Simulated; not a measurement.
# Calculated records

```
YTi, from a guessed structure to a relaxed one
1.0
     2.29592   -5.66608    0.00000
     2.29592    5.66608    0.00000
     0.00000    0.00000    4.06876
Y Ti
2 2
Direct
  0.12945 0.87055 0.25000
  0.87055 0.12945 0.75000
  0.42962 0.57038 0.25000
  0.57038 0.42962 0.75000
# method: DFT, r2SCAN, plane-wave PAW, files of the set soft_1, scalar-relativistic, no spin, cell and ions relaxed at zero pressure; PAW set soft_1
# program: unnamed code
# settings: cutoff 500 eV, 7×7×7 k-mesh, Fermi-Dirac occupations, smearing width 0.05 eV, PAW set soft 1
# cost: 1 run, 35 s in all on 4 threads of AMD EPYC 7B13 (Zen 3), shared host (the runs of this entry)
# notes: The runs have no spin, and magnetism wasn’t tested.
# space group, relaxed: Cmcm
# conventional cell: a = 4.592, b = 11.332, c = 4.069 Å; α = 90.0°, β = 90.0°, γ = 90.0°
# volume per atom: 26.47 Å³ (guess 23.08)
```

[Logs are printed without paths, hosts, clocks, repeated set-up lines and the standing remarks that a program may print on its own settings, such as how far it seeks lower states.]

[Hosts, paths, dates, database ids (printed as entryN), source tags and the programs' standing remarks are cut or masked in the printed files.]
